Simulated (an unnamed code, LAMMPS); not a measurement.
# Liquid (Cs,Rb)F at 1500 K (78 atoms): a single point, part 2 of 2

Wanted: forces, charges and levels of liquid (Cs,Rb)F at 1500 K (78 atoms).

unnamed code; Kohn-Sham DFT, PBEsol, PAW (set soft_2), plane waves.

The cell: 20 Cs, 19 Rb and 39 F. The starting topology of bonds comes from the classical model. The ion parameters were fitted for water, not for melts. Sampling is at Γ alone, for a cell whose shortest periodic width is 14 Å. No spin–orbit coupling is included.

So far: Starting point; Making the structure; Plane-wave single point.

### Step 3. Plane-wave single point (continued)

Valence density in the ac plane at fractional y = 0.129, with atoms of Cs and Rb and F within 0.2 Å of it. It is the smooth field of the valence electrons, not physical close to the nuclei.

Values in units of 1e0 e/Å³, 13 rows by 16 columns, each cell a mean:
```
0.2 0.5 0.1 0.0 0.0 0.0 0.2 0.1 0.6 4.2 0.4 0.0 0.0 0.1 0.4 0.3
0.1 0.1 0.0 0.0 0.0 0.0 0.7 1.2 0.3 0.2 0.0 0.0 0.0 0.5 0.7 0.9
0.0 0.0 0.0 0.0 0.0 0.0 1.0 1.6 0.5 0.0 0.0 0.0 0.0 0.2 0.6 0.4
0.0 0.0 0.0 0.0 0.0 0.0 0.1 0.1 0.4 3.0 0.3 0.0 0.2 0.8 0.1 0.0
0.0 0.0 0.0 0.0 0.0 0.0 0.0 0.1 0.5 3.6 0.4 0.0 0.2 0.9 0.1 0.0
0.0 0.0 0.0 0.0 0.0 0.0 0.4 0.8 0.7 0.1 0.1 0.2 0.1 0.1 0.0 0.0
0.9 0.1 0.1 0.0 0.0 0.0 0.4 0.8 0.7 0.1 0.0 0.1 0.0 0.0 0.1 1.3
0.8 0.5 1.5 0.8 0.0 0.0 0.1 0.1 0.1 0.0 0.0 0.0 0.0 0.0 0.1 1.1
0.0 0.4 1.4 0.7 0.0 0.1 0.2 0.1 0.0 0.0 0.0 0.0 0.0 0.0 0.0 0.0
0.0 0.0 0.1 0.0 0.0 0.0 0.1 0.2 1.5 0.3 0.0 0.0 0.0 0.0 0.0 0.0
0.0 0.0 0.0 0.0 0.0 0.0 0.0 0.4 4.4 0.7 0.2 0.4 0.1 0.0 0.0 0.0
0.0 0.0 0.0 0.0 0.0 0.1 1.0 0.8 0.1 0.1 0.3 0.6 0.1 0.0 0.0 0.0
0.1 0.1 0.0 0.0 0.0 0.2 1.6 1.3 0.2 0.5 0.1 0.0 0.0 0.0 0.0 0.0
```
Columns run along a (14.3 Å), rows up along c (14.3 Å). Atoms in or near the plane, at fractional coordinates: Cs at (0.47, 0.53), Cs at (0.91, 0.87), Rb at (0.42, 0.06), Rb at (0.16, 0.38), Rb at (0.45, 0.83), F at (0.59, 0.68), F at (0.53, 0.21).

Mean Löwdin charges: Cs +0.93, F -0.79, Rb +0.88 e (they miss 0.70 % of the electrons, so they add up to more than the cell's charge). The largest share in the top eV of filled states is F p (97 % of the projected weight), and in the lowest eV of empty states Rb s (56 % of the projected weight).

### Step 4. Local order

These statistics describe the geometry on which the runs were made.

Density 2.86 g/cm³, 37.40 Å³ an atom.

Pair distribution functions g(r), in bins of 0.2 Å:

| r (Å) | total | F-F | F-Cs | F-Rb | Cs-Cs | Cs-Rb | Rb-Rb |
| --- | --- | --- | --- | --- | --- | --- | --- |
| 2.40 | 0.06 | 0.00 | 0.00 | 0.26 | 0.00 | 0.00 | 0.00 |
| 2.60 | 1.23 | 0.00 | 2.02 | 2.94 | 0.00 | 0.00 | 0.00 |
| 2.80 | 2.79 | 0.00 | 5.97 | 5.21 | 0.00 | 0.00 | 0.00 |
| 3.00 | 1.31 | 0.00 | 2.33 | 2.94 | 0.00 | 0.00 | 0.00 |
| 3.20 | 1.01 | 0.28 | 1.90 | 1.54 | 0.59 | 0.00 | 0.60 |
| 3.40 | 0.86 | 0.53 | 1.41 | 0.81 | 1.50 | 0.27 | 0.58 |
| 3.60 | 1.06 | 1.07 | 0.93 | 0.94 | 1.34 | 1.16 | 1.48 |
| 3.80 | 0.82 | 1.27 | 0.31 | 0.42 | 0.83 | 1.44 | 1.33 |
| 4.00 | 0.90 | 1.90 | 0.19 | 0.48 | 1.08 | 1.15 | 0.80 |
| 4.20 | 1.11 | 1.21 | 0.17 | 0.60 | 2.59 | 1.72 | 4.00 |
| 4.40 | 0.87 | 1.50 | 0.61 | 0.57 | 1.20 | 0.46 | 1.01 |
| 4.60 | 1.11 | 1.87 | 0.70 | 0.67 | 2.17 | 0.72 | 1.22 |
| 4.80 | 1.06 | 1.53 | 0.70 | 0.48 | 0.77 | 1.85 | 1.69 |
| 5.00 | 0.96 | 1.15 | 0.60 | 0.56 | 1.84 | 1.46 | 1.29 |
| 5.20 | 0.80 | 0.85 | 0.82 | 0.64 | 1.06 | 0.90 | 0.71 |
| 5.40 | 0.88 | 0.89 | 0.86 | 0.53 | 0.80 | 1.68 | 0.66 |
| 5.60 | 1.08 | 1.07 | 0.95 | 1.05 | 0.93 | 1.35 | 1.44 |
| 5.80 | 1.00 | 1.23 | 1.11 | 0.79 | 0.70 | 1.19 | 0.39 |
| 6.00 | 1.09 | 0.55 | 1.32 | 1.52 | 0.64 | 1.11 | 1.07 |
| 6.20 | 1.06 | 0.79 | 1.27 | 1.58 | 0.15 | 0.72 | 0.83 |
| 6.40 | 0.91 | 0.48 | 1.49 | 1.03 | 1.13 | 0.44 | 0.47 |
| 6.60 | 0.92 | 0.77 | 0.95 | 1.22 | 0.79 | 0.91 | 0.30 |
| 6.80 | 1.14 | 1.18 | 1.19 | 1.52 | 0.12 | 0.86 | 0.83 |
| 7.00 | 0.94 | 0.72 | 1.06 | 1.25 | 1.06 | 0.69 | 0.52 |

Bonds by pair of elements; cutoffs follow the first minimum of g(r), held within bounds set by covalent radii, and pairs that aren't listed don't count as bonded:

| pair A-B | cutoff (Å) | bonds | mean length (Å) | spread (Å) | shortest (Å) | B about A | A about B |
| --- | --- | --- | --- | --- | --- | --- | --- |
| F-Cs | 3.52 | 81 | 2.98 | 0.265 | 2.52 | 2.08 | 4.05 |
| F-Rb | 3.52 | 73 | 2.92 | 0.234 | 2.48 | 1.87 | 3.84 |

The cutoffs for F-Cs and F-Rb fall short of the minimum of g(r), so counts run low and odd coordinations can be artefacts.

How many atoms have how many bonded neighbours:

| element | mean | 2 | 3 | 4 | 5 | 6 |
| --- | --- | --- | --- | --- | --- | --- |
| Cs | 4.05 | 0 | 3 | 13 | 4 | 0 |
| F | 3.95 | 3 | 5 | 23 | 7 | 1 |
| Rb | 3.84 | 1 | 3 | 13 | 2 | 0 |

Bond angles, per cent of each kind in bins of 5°:

| angle (°) | F-Cs-F | Cs-F-Rb | F-Rb-F | Cs-F-Cs | Rb-F-Rb |
| --- | --- | --- | --- | --- | --- |
| 55–60 | 0.8 | 0.0 | 0.0 | 2.8 | 0.0 |
| 60–65 | 0.0 | 0.0 | 0.0 | 2.8 | 0.0 |
| 65–70 | 3.1 | 1.8 | 3.7 | 2.8 | 1.8 |
| 70–75 | 3.9 | 0.9 | 5.6 | 13.9 | 9.1 |
| 75–80 | 4.7 | 9.7 | 5.6 | 6.9 | 3.6 |
| 80–85 | 4.7 | 6.1 | 10.2 | 5.6 | 10.9 |
| 85–90 | 12.6 | 8.8 | 14.8 | 5.6 | 10.9 |
| 90–95 | 8.7 | 10.5 | 8.3 | 4.2 | 10.9 |
| 95–100 | 13.4 | 3.5 | 2.8 | 5.6 | 10.9 |
| 100–105 | 7.9 | 7.0 | 1.8 | 8.3 | 5.5 |
| 105–110 | 4.7 | 6.1 | 5.6 | 8.3 | 3.6 |
| 110–115 | 6.3 | 7.9 | 9.3 | 6.9 | 1.8 |
| 115–120 | 3.9 | 1.8 | 7.4 | 2.8 | 3.6 |
| 120–125 | 3.9 | 2.6 | 0.9 | 2.8 | 7.3 |
| 125–130 | 3.1 | 4.4 | 4.6 | 2.8 | 1.8 |
| 130–135 | 1.6 | 4.4 | 0.9 | 4.2 | 3.6 |
| 135–140 | 0.0 | 1.8 | 4.6 | 5.6 | 0.0 |
| 140–145 | 2.4 | 5.3 | 3.7 | 1.4 | 0.0 |
| 145–150 | 0.0 | 5.3 | 1.8 | 0.0 | 5.5 |
| 150–155 | 2.4 | 4.4 | 2.8 | 5.6 | 0.0 |
| 155–160 | 3.9 | 1.8 | 1.8 | 0.0 | 5.5 |
| 160–165 | 2.4 | 0.9 | 2.8 | 0.0 | 1.8 |
| 165–170 | 3.1 | 2.6 | 0.0 | 1.4 | 1.8 |
| 170–175 | 0.8 | 1.8 | 0.9 | 0.0 | 0.0 |
| 175–180 | 1.6 | 0.9 | 0.0 | 0.0 | 0.0 |

Bond angles (no mean is given where the spread exceeds 20°):

| angle | count | mean (°) | spread (°) |
| --- | --- | --- | --- |
| F-Cs-F | 127 | - | - |
| Cs-F-Rb | 114 | - | - |
| F-Rb-F | 108 | - | - |
| Cs-F-Cs | 72 | - | - |
| Rb-F-Rb | 55 | - | - |

Bond length by coordination (bonds to H left out):

| element | coordination | atoms | mean bond length (Å) |
| --- | --- | --- | --- |
| Cs | 3 | 3 | 3.05 |
| Cs | 4 | 13 | 2.93 |
| Cs | 5 | 4 | 3.09 |
| F | 2 | 3 | 2.90 |
| F | 3 | 5 | 2.93 |
| F | 4 | 23 | 2.92 |
| F | 5 | 7 | 3.03 |
| F | 6 | 1 | 3.08 |
| Rb | 2 | 1 | 2.92 |
| Rb | 3 | 3 | 2.91 |
| Rb | 4 | 13 | 2.91 |
| Rb | 5 | 2 | 2.98 |

For some of the pairs, g(r) has its first main peak near 2.9 Å (F-Cs) and 2.8 Å (F-Rb).

The surroundings of Cs20, which bears the longest force, nearest first, numbered as they follow in the input and with coordinates relative to it.

| atom | x | y | z | distance (Å) | bonds | Löwdin charge (e) | Fx | Fy | Fz (eV/Å) |
| --- | --- | --- | --- | --- | --- | --- | --- | --- | --- |
| Cs20 | 0.00 | 0.00 | 0.00 | 0.00 | 4 | 0.93 | 0.58 | -0.85 | 1.39 |
| F61 | 2.16 | 0.44 | -1.62 | 2.73 | 5 | -0.79 | -0.38 | 0.04 | -0.20 |
| F77 | -1.23 | 2.41 | 0.64 | 2.78 | 4 | -0.79 | 0.08 | -0.33 | -0.09 |
| F47 | 2.34 | -1.07 | 1.27 | 2.87 | 4 | -0.79 | -0.35 | 0.09 | 0.52 |
| Cs13 | -0.58 | 1.61 | -2.60 | 3.11 | 5 | 0.94 | -0.74 | 0.91 | -1.14 |
| F43 | -2.13 | -1.12 | -2.39 | 3.40 | 5 | -0.79 | 0.46 | 0.47 | 0.13 |
| Rb22 | 1.29 | -1.44 | -3.43 | 3.93 | 3 | 0.88 | 0.16 | -0.31 | -0.02 |
| Rb29 | -3.15 | -2.06 | 1.96 | 4.24 | 4 | 0.87 | -0.43 | -0.11 | -0.17 |
| Cs14 | 2.49 | 0.52 | 3.64 | 4.44 | 4 | 0.91 | -0.11 | -0.28 | -0.81 |
| F56 | 3.16 | 2.56 | 1.80 | 4.45 | 4 | -0.79 | -0.03 | -0.01 | 0.16 |
| Cs4 | 0.73 | 4.41 | 0.25 | 4.47 | 4 | 0.94 | 0.16 | -0.04 | 0.08 |
| Rb26 | -4.39 | 0.64 | -1.19 | 4.59 | 4 | 0.87 | -0.17 | -0.08 | -0.09 |
| Rb36 | 4.58 | -0.76 | -0.39 | 4.65 | 4 | 0.88 | -0.62 | -0.44 | 0.12 |
| Cs9 | 3.73 | 2.66 | -1.07 | 4.71 | 4 | 0.93 | 0.21 | 0.11 | -0.10 |
| Rb31 | -1.85 | 0.09 | 4.44 | 4.81 | 4 | 0.87 | 0.08 | -0.41 | 0.27 |

The column of bonds counts only the pairs F-Cs within 3.52 Å, F-Rb within 3.52 Å; other neighbours, such as metal atoms beside each other in a compound, aren't counted, and periodic images can show an atom twice.

### Step 5. What came out

| Item | Value |
| --- | --- |
| free energy per atom | -2617.0874 eV/atom |
| pressure | -1.291 GPa |
| r.m.s. force component | 0.3373 eV/Å |
| gap (highest filled to lowest empty level) | 3.064 eV |
| wall time of the 1 DFT run | 30 s |

In words: The highest filled and lowest empty levels differ by 3.06 eV (at Γ alone); a semilocal functional tends to put such gaps too low. In a disordered cell it changes from sample to sample and from frame to frame.

**Limits.** The force components of 0.34 eV/Å r.m.s. hold both thermal displacement and the mismatch between the potential that made the cell and DFT. The pressure of a single frame lacks the kinetic term.

Wall times in the study that this comes from, which may hold more runs than are used here (Cs20Rb19F39, 78 atoms), on shared hosts:

| program | run | level | k-mesh | cutoff | hardware | wall time |
| --- | --- | --- | --- | --- | --- | --- |
| unnamed code | SCF and DOS | PBEsol | 1×1×1 | 420 eV | 8 threads of Arm Neoverse V1 | 30 s |

[Logs are printed without paths, hosts, clocks, repeated set-up lines and the standing remarks that a program may print on its own settings, such as how far it seeks lower states.]

[Hosts, paths, dates, database ids (printed as entryN), source tags and the programs' standing remarks are cut or masked in the printed files.]
